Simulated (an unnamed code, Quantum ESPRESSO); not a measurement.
# Screening and band shifts of 2H-NbSSe, 1 layer, part 3 of 6

How does 2H-NbSSe, 1 layer respond to a gate-like field without added charge?

Quantum ESPRESSO 7.5; plane-wave DFT, PBE, GBRV ultrasoft pseudopotentials; geometry and cross-check by the unnamed code with PAW datasets.

So far. Step 3 (SCF with pw.x: no field): The run needed 14 iterations to bring the estimated error under 1e-09 Ry; the largest force on any atom, held or free, is 0.01 eV/Å. Step 4 (Potential by pp.x): The vacuum is flat to 0.1 meV/Å, so its level is well defined. Inside the slab the curve depends on the local part of the pseudopotentials; only the vacuum level has a meaning of its own.

## 5. Band structure: no field

A bands run reads the converged density and follows the path given under K_POINTS.

Input file f0.bands.in:

```
&control
  prefix = 'f0.bands'
  outdir = './out'
  pseudo_dir = './pseudo'
  calculation = 'bands'
  tefield = .true.
  dipfield = .true.
/
&system
  ibrav = 0
  nat = 3
  ntyp = 3
  ecutwfc = 40
  ecutrho = 200
  occupations = 'smearing'
  smearing = 'fd'
  degauss = 0.004
  edir = 3
  emaxpos = 0.97
  eopreg = 0.04
  eamp = 0.0
  nbnd = 18
/
&electrons
  conv_thr = 1e-07
  mixing_beta = 0.4
  electron_maxstep = 120
  mixing_mode = 'local-TF'
/
ATOMIC_SPECIES
  Se  78.9710  se_pbe_v1.uspp.F.UPF
  Nb  92.9064  nb_pbe_v1.uspp.F.UPF
  S   32.0600  s_pbe_v1.4.uspp.F.UPF
CELL_PARAMETERS angstrom
  3.41345763482498 0.00000000000000 0.00000000000000
  -1.70672881741249 2.95614102650038 -0.00000000000000
  0.00000000000000 0.00000000000000 20.46277376840000
ATOMIC_POSITIONS crystal
  Se  0.333333333333 0.666666666667 0.420987369232
  Nb  0.000000000000 -0.000000000000 0.505628344358
  S   0.333333333333 0.666666666667 0.578932710610
K_POINTS crystal_b
4
  0.0000000000 0.0000000000 0.0000000000 14
  0.5000000000 0.0000000000 0.0000000000 14
  0.3333333333 0.3333333333 0.0000000000 14
  0.0000000000 0.0000000000 0.0000000000 1
```

Run with:

```bash
$ cp -r out/f0.save out/f0.bands.save
$ cp out/f0.xml out/f0.bands.xml
$ OMP_NUM_THREADS=1 mpirun -n 4 pw.x -nk 4 -in f0.bands.in > f0.bands.out
```

The log of the run:

```text
[banner, memory and clock lines left out]
Program PWSCF v.7.5 starts

          URL

     Presently no symmetry can be used with electric field

     Atomic positions and unit cell read from directory:
     ./out/f0.bands.save/

     G-vector sticks info

     bravais-lattice index     =            0
     lattice parameter (alat)  =       6.4505  a.u.
     unit-cell volume          =    1393.4159 (a.u.)^3
     number of atoms/cell      =            3
     number of atomic types    =            3
     number of electrons       =        25.00
     number of Kohn-Sham states=           18
     kinetic-energy cutoff     =      40.0000  Ry
     charge density cutoff     =     200.0000  Ry
     Exchange-correlation=  SLA  PW   PBX  PBC
                           (   1   4   3   4   0   0   0)

     celldm(1)=   6.450500  celldm(2)=   0.000000  celldm(3)=   0.000000
     celldm(4)=   0.000000  celldm(5)=   0.000000  celldm(6)=   0.000000

     crystal axes: (cart. coord. in units of alat)
               a(1) = (   1.000000   0.000000   0.000000 )
               a(2) = (  -0.500000   0.866025  -0.000000 )
               a(3) = (   0.000000   0.000000   5.994735 )

     reciprocal axes: (cart. coord. in units 2 pi/alat)
               b(1) = (  1.000000  0.577350 -0.000000 )
               b(2) = (  0.000000  1.154701  0.000000 )
               b(3) = ( -0.000000  0.000000  0.166813 )

     PseudoPot. # 1 for Se read from file:
     ./pseudo/se_pbe_v1.uspp.F.UPF
     Pseudo is Ultrasoft + core correction, Zval =  6.0
     Generated by new atomic code, or converted to UPF format
     Using radial grid of  877 points,  6 beta functions with:
                l(1) =   0
                l(2) =   0
                l(3) =   1
                l(4) =   1
                l(5) =   2
                l(6) =   2
     Q(r) pseudized with  8 coefficients,  rinner =    1.300   1.300   1.300
                                                       1.300   1.300

     PseudoPot. # 2 for Nb read from file:
     ./pseudo/nb_pbe_v1.uspp.F.UPF
     Pseudo is Ultrasoft + core correction, Zval = 13.0
     Generated by new atomic code, or converted to UPF format
     Using radial grid of  887 points,  6 beta functions with:
                l(1) =   0
                l(2) =   0
                l(3) =   1
                l(4) =   1
                l(5) =   2
                l(6) =   2
     Q(r) pseudized with  6 coefficients,  rinner =    1.000   1.000   1.000
                                                       1.000   1.000

     PseudoPot. # 3 for S  read from file:
     ./pseudo/s_pbe_v1.4.uspp.F.UPF
     Pseudo is Ultrasoft + core correction, Zval =  6.0
     Generated by new atomic code, or converted to UPF format
     Using radial grid of  907 points,  6 beta functions with:
                l(1) =   0
                l(2) =   0
                l(3) =   1
                l(4) =   1
                l(5) =   2
                l(6) =   2
     Q(r) pseudized with  8 coefficients,  rinner =    1.300   1.300   1.300
                                                       1.300   1.300

     atomic species   valence    mass     pseudopotential
     Se                6.00    78.97100     Se( 1.00)
     Nb               13.00    92.90640     Nb( 1.00)
     S                 6.00    32.06000     S ( 1.00)

     No symmetry found

   Cartesian axes

     site n.     atom                  positions (alat units)
         1        Se     tau(   1) = (  -0.0000000   0.5773503   2.5237077  )
         2        Nb     tau(   2) = (   0.0000000   0.0000000   3.0311079  )
         3        S      tau(   3) = (  -0.0000000   0.5773503   3.4705482  )

     number of k points=    43  Fermi-Dirac smearing, width (Ry)=  0.0040
                       cart. coord. in units 2pi/alat
        k(    1) = (   0.0000000   0.0000000   0.0000000), wk =   0.0465116
        k(    2) = (   0.0357143   0.0206197   0.0000000), wk =   0.0465116
        k(    3) = (   0.0714286   0.0412393   0.0000000), wk =   0.0465116
        k(    4) = (   0.1071429   0.0618590   0.0000000), wk =   0.0465116
        k(    5) = (   0.1428571   0.0824786   0.0000000), wk =   0.0465116
        k(    6) = (   0.1785714   0.1030983   0.0000000), wk =   0.0465116
        k(    7) = (   0.2142857   0.1237179   0.0000000), wk =   0.0465116
        k(    8) = (   0.2500000   0.1443376   0.0000000), wk =   0.0465116
        k(    9) = (   0.2857143   0.1649572   0.0000000), wk =   0.0465116
        k(   10) = (   0.3214286   0.1855769   0.0000000), wk =   0.0465116
        k(   11) = (   0.3571429   0.2061965   0.0000000), wk =   0.0465116
        k(   12) = (   0.3928571   0.2268162   0.0000000), wk =   0.0465116
        k(   13) = (   0.4285714   0.2474358   0.0000000), wk =   0.0465116
        k(   14) = (   0.4642857   0.2680555   0.0000000), wk =   0.0465116
        k(   15) = (   0.5000000   0.2886751   0.0000000), wk =   0.0465116
        k(   16) = (   0.4880952   0.3092948   0.0000000), wk =   0.0465116
        k(   17) = (   0.4761905   0.3299144   0.0000000), wk =   0.0465116
        k(   18) = (   0.4642857   0.3505341   0.0000000), wk =   0.0465116
        k(   19) = (   0.4523810   0.3711537   0.0000000), wk =   0.0465116
        k(   20) = (   0.4404762   0.3917734   0.0000000), wk =   0.0465116
        k(   21) = (   0.4285714   0.4123930   0.0000000), wk =   0.0465116
        k(   22) = (   0.4166667   0.4330127   0.0000000), wk =   0.0465116
        k(   23) = (   0.4047619   0.4536324   0.0000000), wk =   0.0465116
        k(   24) = (   0.3928571   0.4742520   0.0000000), wk =   0.0465116
        k(   25) = (   0.3809524   0.4948717   0.0000000), wk =   0.0465116
        k(   26) = (   0.3690476   0.5154913   0.0000000), wk =   0.0465116
        k(   27) = (   0.3571429   0.5361110   0.0000000), wk =   0.0465116
        k(   28) = (   0.3452381   0.5567306   0.0000000), wk =   0.0465116
        k(   29) = (   0.3333333   0.5773503   0.0000000), wk =   0.0465116
        k(   30) = (   0.3095238   0.5361110   0.0000000), wk =   0.0465116
        k(   31) = (   0.2857143   0.4948717   0.0000000), wk =   0.0465116
        k(   32) = (   0.2619048   0.4536324   0.0000000), wk =   0.0465116
        k(   33) = (   0.2380952   0.4123930   0.0000000), wk =   0.0465116
        k(   34) = (   0.2142857   0.3711537   0.0000000), wk =   0.0465116
        k(   35) = (   0.1904762   0.3299144   0.0000000), wk =   0.0465116
        k(   36) = (   0.1666667   0.2886751   0.0000000), wk =   0.0465116
        k(   37) = (   0.1428571   0.2474358   0.0000000), wk =   0.0465116
        k(   38) = (   0.1190476   0.2061965   0.0000000), wk =   0.0465116
[...]
2.8455   4.8826

          k = 0.3214 0.1856 0.0000 (  5971 PWs)   bands (ev):

   -56.2782 -32.4616 -32.3370 -32.2972 -13.8534 -13.3264  -5.7705  -4.8670
    -4.6352  -3.7229  -2.5213  -2.3305  -1.5215   1.3318   1.3950   2.2922
     2.9787   5.1754

          k = 0.3571 0.2062 0.0000 (  5939 PWs)   bands (ev):

   -56.2757 -32.4890 -32.3310 -32.3035 -13.7073 -13.2721  -5.9333  -4.9277
    -4.7667  -3.8073  -2.5789  -2.2514  -1.5572   1.3361   1.4984   2.4370
     3.0850   5.3980

          k = 0.3929 0.2268 0.0000 (  5934 PWs)   bands (ev):

   -56.2736 -32.5118 -32.3259 -32.3088 -13.5812 -13.2242  -6.0865  -5.1038
    -4.7564  -3.8794  -2.6201  -2.1834  -1.5343   1.3586   1.6018   2.5467
     3.1644   5.2778

          k = 0.4286 0.2474 0.0000 (  5916 PWs)   bands (ev):

   -56.2721 -32.5289 -32.3221 -32.3128 -13.4842 -13.1858  -6.2093  -5.2450
    -4.7493  -3.9340  -2.6473  -2.1325  -1.4783   1.3884   1.6947   2.6137
     3.2188   4.9882

          k = 0.4643 0.2681 0.0000 (  5898 PWs)   bands (ev):

   -56.2711 -32.5395 -32.3198 -32.3152 -13.4235 -13.1604  -6.2885  -5.3324
    -4.7501  -3.9678  -2.6626  -2.1015  -1.4243   1.4131   1.7627   2.6429
     3.2503   4.7756

          k = 0.5000 0.2887 0.0000 (  5886 PWs)   bands (ev):

   -56.2708 -32.5430 -32.3190 -32.3161 -13.4029 -13.1515  -6.3159  -5.3618
    -4.7515  -3.9793  -2.6675  -2.0911  -1.4023   1.4227   1.7885   2.6494
     3.2605   4.6997

          k = 0.4881 0.3093 0.0000 (  5888 PWs)   bands (ev):

   -56.2707 -32.5425 -32.3189 -32.3171 -13.4009 -13.1503  -6.3084  -5.3668
    -4.7498  -3.9799  -2.6672  -2.1335  -1.3834   1.4220   1.7921   2.6581
     3.2410   4.7135

          k = 0.4762 0.3299 0.0000 (  5902 PWs)   bands (ev):

   -56.2706 -32.5410 -32.3202 -32.3186 -13.3950 -13.1467  -6.2859  -5.3815
    -4.7447  -3.9812  -2.6665  -2.2478  -1.3379   1.4179   1.8044   2.6836
     3.1868   4.7526

          k = 0.4643 0.3505 0.0000 (  5910 PWs)   bands (ev):

   -56.2705 -32.5385 -32.3252 -32.3182 -13.3856 -13.1409  -6.2487  -5.4058
    -4.7364  -3.9820  -2.6670  -2.4108  -1.2834   1.4049   1.8289   2.7233
     3.1097   4.8112

          k = 0.4524 0.3712 0.0000 (  5910 PWs)   bands (ev):

   -56.2702 -32.5351 -32.3321 -32.3176 -13.3728 -13.1330  -6.1972  -5.4389
    -4.7252  -3.9805  -2.6742  -2.6018  -1.2297   1.3774   1.8687   2.7682
     3.0288   4.8832

          k = 0.4405 0.3918 0.0000 (  5918 PWs)   bands (ev):

   -56.2699 -32.5307 -32.3406 -32.3169 -13.3573 -13.1233  -6.1320  -5.4795
    -4.7117  -3.9754  -2.8283  -2.6709  -1.1791   1.3327   1.9242   2.7845
     2.9857   4.9630

          k = 0.4286 0.4124 0.0000 (  5938 PWs)   bands (ev):

   -56.2696 -32.5255 -32.3506 -32.3161 -13.3396 -13.1122  -6.0542  -5.5257
    -4.6965  -3.9659  -3.0554  -2.6844  -1.1306   1.2715   1.9924   2.7341
     3.0237   5.0472

          k = 0.4167 0.4330 0.0000 (  5942 PWs)   bands (ev):

   -56.2693 -32.5194 -32.3617 -32.3153 -13.3206 -13.1001  -5.9652  -5.5748
    -4.6804  -3.9534  -3.2873  -2.7031  -1.0822   1.1963   2.0691   2.6577
     3.1039   5.1336

          k = 0.4048 0.4536 0.0000 (  5942 PWs)   bands (ev):

   -56.2689 -32.5127 -32.3736 -32.3144 -13.3010 -13.0874  -5.8682  -5.6221
    -4.6644  -3.9438  -3.5112  -2.7283  -1.0319   1.1108   2.1489   2.5855
     3.1957   5.2212

          k = 0.3929 0.4743 0.0000 (  5958 PWs)   bands (ev):

   -56.2686 -32.5053 -32.3860 -32.3136 -13.2818 -13.0747  -5.7776  -5.6519
    -4.6501  -3.9629  -3.6964  -2.7594  -0.9786   1.0193   2.2253   2.5285
     3.2874   5.3095

          k = 0.3810 0.4949 0.0000 (  5942 PWs)   bands (ev):

   -56.2682 -32.4976 -32.3984 -32.3128 -13.2639 -13.0627  -5.7575  -5.5997
    -4.6397  -4.0755  -3.7728  -2.7943  -0.9230   0.9269   2.2882   2.4950
     3.3718   5.3981

          k = 0.3690 0.5155 0.0000 (  5926 PWs)   bands (ev):

   -56.2680 -32.4898 -32.4103 -32.3121 -13.2484 -13.0520  -5.7852  -5.4890
    -4.6389  -4.2427  -3.7712  -2.8300  -0.8678   0.8400   2.3239   2.4943
     3.4429   5.4857

          k = 0.3571 0.5361 0.0000 (  5934 PWs)   bands (ev):

   -56.2677 -32.4824 -32.4208 -32.3115 -13.2362 -13.0434  -5.8126  -5.3725
    -4.6616  -4.3841  -3.7531  -2.8619  -0.8185   0.7667   2.3335   2.5193
     3.4962   5.5678

          k = 0.3452 0.5567 0.0000 (  5942 PWs)   bands (ev):

   -56.2676 -32.4766 -32.4287 -32.3112 -13.2282 -13.0378  -5.8310  -5.2733
    -4.7188  -4.4569  -3.7372  -2.8848  -0.7829   0.7163   2.3342   2.5452
     3.5287   5.6321

          k = 0.3333 0.5774 0.0000 (  5940 PWs)   bands (ev):

   -56.2675 -32.4743 -32.4317 -32.3110 -13.2254 -13.0358  -5.8376  -5.2301
    -4.7562  -4.4732  -3.7309  -2.8934  -0.7695   0.6980   2.3345   2.5556
     3.5393   5.6561

          k = 0.3095 0.5361 0.0000 (  5930 PWs)   bands (ev):

   -56.2678 -32.4808 -32.4219 -32.3116 -13.2385 -13.0448  -5.8094  -5.3576
    -4.6381  -4.4205  -3.7571  -2.8563  -0.8263   0.7723   2.3192   2.5150
     3.5036   5.6308

          k = 0.2857 0.4949 0.0000 (  5928 PWs)   bands (ev):

   -56.2685 -32.4891 -32.4029 -32.3135 -13.2824 -13.0723  -5.7298  -5.5208
    -4.5607  -4.2035  -3.8157  -2.7561  -0.9691   0.9558   2.2018   2.4468
     3.4295   5.6878

          k = 0.2619 0.4536 0.0000 (  5920 PWs)   bands (ev):

   -56.2699 -32.4914 -32.3820 -32.3168 -13.3627 -13.1161  -5.6980  -5.5045
    -4.5671  -3.9842  -3.7946  -2.6225  -1.1360   1.1549   1.9731   2.3732
     3.3684   5.8362

          k = 0.2381 0.4124 0.0000 (  5925 PWs)   bands (ev):

   -56.2718 -32.4856 -32.3609 -32.3216 -13.4809 -13.1716  -5.7147  -5.2948
    -4.6156  -3.9867  -3.5238  -2.4823  -1.2776   1.2652   1.7528   2.2568
     3.3337   5.9487

          k = 0.2143 0.3712 0.0000 (  5951 PWs)   bands (ev):

   -56.2743 -32.4713 -32.3408 -32.3277 -13.6319 -13.2353  -5.6732  -5.0143
    -4.6978  -3.9946  -3.2354  -2.3525  -1.3657   1.2122   1.6396   2.1151
     3.2929   5.7335

          k = 0.1905 0.3299 0.0000 (  5961 PWs)   bands (ev):

   -56.2773 -32.4494 -32.3349 -32.3221 -13.8061 -13.3041  -5.5857  -4.8228
    -4.6596  -3.9622  -3.0001  -2.2378  -1.3860   1.1005   1.5729   1.9776
     3.2051   5.3427

          k = 0.1667 0.2887 0.0000 (  5961 PWs)   bands (ev):

   -56.2805 -32.4211 -32.3428 -32.3052 -13.9918 -13.3752  -5.5098  -4.8783
    -4.3062  -3.8840  -2.8538  -2.1345  -1.3296   1.0440   1.5019   1.8543
     3.0500   4.9528

          k = 0.1429 0.2474 0.0000 (  5977 PWs)   bands (ev):

   -56.2840 -32.3888 -32.3511 -32.2903 -14.1776 -13.4451  -5.5400  -4.8088
    -3.9425  -3.7657  -2.7911  -2.0524  -1.1934   1.0557   1.4612   1.7470
     2.8326   4.5984

          k = 0.1190 0.2062 0.0000 (  5993 PWs)   bands (ev):

   -56.2873 -32.3609 -32.3529 -32.2777 -14.3529 -13.5108  -5.6710  -4.6104
    -3.6339  -3.6136  -2.7428  -2.0111  -0.9983   1.1110   1.4880   1.6662
     2.5749   4.2888

          k = 0.0952 0.1650 0.0000 (  5991 PWs)   bands (ev):

   -56.2904 -32.3673 -32.3210 -32.2673 -14.5087 -13.5691  -5.8308  -4.3561
    -3.5475  -3.3413  -2.6250  -2.0121  -0.7913   1.2024   1.5762   1.6298
     2.3060   4.0262

          k = 0.0714 0.1237 0.0000 (  5999 PWs)   bands (ev):

   -56.2930 -32.3737 -32.2917 -32.2593 -14.6377 -13.6174  -5.9791  -4.0930
    -3.5420  -3.1018  -2.4461  -2.0444  -0.6170   1.3416   1.6360   1.7009
     2.0570   3.8077

          k = 0.0476 0.0825 0.0000 (  5995 PWs)   bands (ev):

   -56.2951 -32.3786 -32.2688 -32.2536 -14.7340 -13.6535  -6.0959  -3.8564
    -3.5758  -2.8933  -2.2846  -2.0929  -0.4985   1.5081   1.7104   1.8009
     1.8594   3.6237

          k = 0.0238 0.0412 0.0000 (  6017 PWs)   bands (ev):

   -56.2963 -32.3817 -32.2541 -32.2502 -14.7934 -13.6758  -6.1699  -3.6851
    -3.6085  -2.7460  -2.1859  -2.1371  -0.4350   1.6331   1.7190   1.8339
     1.8723   3.4705

          k = 0.0000 0.0000 0.0000 (  6017 PWs)   bands (ev):

   -56.2968 -32.3827 -32.2491 -32.2491 -14.8135 -13.6834  -6.1953  -3.6211
    -3.6211  -2.6928  -2.1547  -2.1547  -0.4156   1.6761   1.6761   1.8956
     1.8956   3.4009

     XML data file, pseudopotentials, collected wavefunctions

[key lines of the parts left out:]
Dipole field         -0.0002 Ry au,
```

Hardware: 4 MPI ranks of Arm Neoverse V2, shared host.

Band numbers count within the set of bands kept for display. Electronic bands along the path, in eV, zero at the Fermi level; # counts the bands kept:

```csv
point,#3,#4,#5,#6,#7,#8,#9,#10
Γ,-2.37,-1.44,-0.90,-0.90,0.83,2.93,2.93,3.15
halfway,-2.84,-2.31,-1.22,-1.11,-0.01,2.48,2.65,3.21
M,-3.50,-2.73,-1.42,-0.84,-0.15,2.67,3.04,3.90
halfway,-3.43,-2.70,-2.04,-1.45,0.17,2.45,3.32,3.91
K,-3.51,-3.22,-2.48,-1.64,0.48,1.95,3.58,3.81
halfway,-3.06,-2.63,-1.60,-0.88,-0.08,2.29,2.75,3.10
Γ,-2.37,-1.44,-0.90,-0.90,0.83,2.93,2.93,3.15
```

## 6. Self-consistent run: field 0.1 V/Å

eamp is the field in Hartree atomic units (1 a.u. = 51.42 V/Å). With dipfield on, it is the field in the vacuum beside an isolated sheet. The run starts from the density of the one before.

Input file f1.in:

```
&control
  prefix = 'f1'
  outdir = './out'
  pseudo_dir = './pseudo'
  calculation = 'scf'
  tprnfor = .true.
  tefield = .true.
  dipfield = .true.
/
&system
  ibrav = 0
  nat = 3
  ntyp = 3
  ecutwfc = 40
  ecutrho = 200
  occupations = 'smearing'
  smearing = 'fd'
  degauss = 0.004
  edir = 3
  emaxpos = 0.97
  eopreg = 0.04
  eamp = 0.00194469
/
&electrons
  conv_thr = 1e-09
  mixing_beta = 0.4
  electron_maxstep = 120
  mixing_mode = 'plain'
  startingpot = 'file'
/
ATOMIC_SPECIES
  Se  78.9710  se_pbe_v1.uspp.F.UPF
  Nb  92.9064  nb_pbe_v1.uspp.F.UPF
  S   32.0600  s_pbe_v1.4.uspp.F.UPF
CELL_PARAMETERS angstrom
  3.41345763482498 0.00000000000000 0.00000000000000
  -1.70672881741249 2.95614102650038 -0.00000000000000
  0.00000000000000 0.00000000000000 20.46277376840000
ATOMIC_POSITIONS crystal
  Se  0.333333333333 0.666666666667 0.420987369232
  Nb  0.000000000000 -0.000000000000 0.505628344358
  S   0.333333333333 0.666666666667 0.578932710610
K_POINTS automatic
  12 12 1 0 0 0
```

Run with:

```bash
$ cp -r out/f0.save out/f1.save
$ OMP_NUM_THREADS=1 mpirun -n 4 pw.x -nk 4 -in f1.in > f1.out
```

The log of the run:

```text
[banner, memory and clock lines left out]
Program PWSCF v.7.5 starts
[...]
number of electrons       =        25.00
     number of Kohn-Sham states=           17
     kinetic-energy cutoff     =      40.0000  Ry
     charge density cutoff     =     200.0000  Ry
[...]
number of k points=    74  Fermi-Dirac smearing, width (Ry)=  0.0040
[...]
Dense  grid:    66757 G-vectors     FFT dimensions: (  30,  30, 180)
[...]
The initial density is read from file :
[...]
negative rho (up, down):  2.771E-03 0.000E+00
[...]
Starting wfcs are   21 randomized atomic wfcs
[...]
negative rho (up, down):  2.769E-03 0.000E+00
[...]
estimated scf accuracy    <       0.01198728 Ry
[...]
negative rho (up, down):  2.772E-03 0.000E+00
[...]
estimated scf accuracy    <       0.19033792 Ry
[...]
negative rho (up, down):  2.770E-03 0.000E+00
[...]
estimated scf accuracy    <       0.00025805 Ry
[...]
negative rho (up, down):  2.770E-03 0.000E+00
[...]
estimated scf accuracy    <       0.00002211 Ry
[...]
negative rho (up, down):  2.769E-03 0.000E+00
[...]
estimated scf accuracy    <       0.00000040 Ry
[...]
negative rho (up, down):  2.769E-03 0.000E+00
[...]
estimated scf accuracy    <       0.00000004 Ry
[...]
negative rho (up, down):  2.769E-03 0.000E+00
[...]
estimated scf accuracy    <          4.7E-09 Ry
[...]
negative rho (up, down):  2.769E-03 0.000E+00
[...]
Computed dipole along edir(3) :
        Dipole                0.0322 Ry au,          0.0820 Debye
        Dipole field          0.0003 Ry au,
        E field amplitude [Ha a.u.]:  1.9447E-03
        Potential amp.        0.1228 Ry
        Total length         37.1223 bohr
[...]
the Fermi energy is    -1.2391 ev
!    total energy              =    -185.84588435 Ry
     estimated scf accuracy    <          4.6E-10 Ry
     smearing contrib. (-TS)   =      -0.00215036 Ry
     internal energy E=F+TS    =    -185.84373398 Ry
[...]
one-electron contribution =    -905.58692416 Ry
     hartree contribution      =     453.24965348 Ry
     xc contribution           =     -56.55808159 Ry
     ewald contribution        =     323.05173434 Ry
     electric field correction =      -0.00011605 Ry
     convergence has been achieved in   8 iterations
     negative rho (up, down):  2.769E-03 0.000E+00
[...]
Total force =     0.001101     Total SCF correction =     0.000015
[...]
```

Hardware: 4 MPI ranks.

This step gave:

```
free energy             : -2528.5621 eV
energy at zero smearing : -2528.5474 eV
Fermi energy            : -1.239 eV
dipole along the normal : 0.01707 e·Å
```

The dipole goes from -0.0127 to 0.0171 e Å, 0.2975 e Å per V/Å.

## 7. Electrostatic potential

Input file f1.pot.in:

```
&inputpp
  prefix = 'f1'
  outdir = './out'
  filplot = 'f1.pot.dat'
  plot_num = 11
/
```

Run with:

```bash
$ OMP_NUM_THREADS=1 mpirun -n 4 pp.x -in f1.pot.in > f1.pot.out
```

Numbers from this step:

- slope of the potential above: 0.1000 eV/Å
- upper vacuum line continued to the top atoms, over the Fermi level: 5.752 eV
- slope of the potential below: 0.09997 eV/Å
- lower vacuum line continued to the bottom atoms, over the Fermi level: 5.735 eV

The slope in the vacuum is 0.100 eV/Å for an applied 0.10 V/Å, as it should be.

[end of part 3 of 6]

[Logs are printed without paths, hosts, clocks, repeated set-up lines and the standing remarks that a program may print on its own settings, such as how far it seeks lower states.]

[Hosts, paths, dates, database ids (printed as entryN), source tags and the programs' standing remarks are cut or masked in the printed files.]

[Maps of the electrostatic potential energy from the unnamed code leave out the sawtooth potential of an applied field or a dipole correction, so their vacuum need not be flat; planar profiles and work functions include it.]
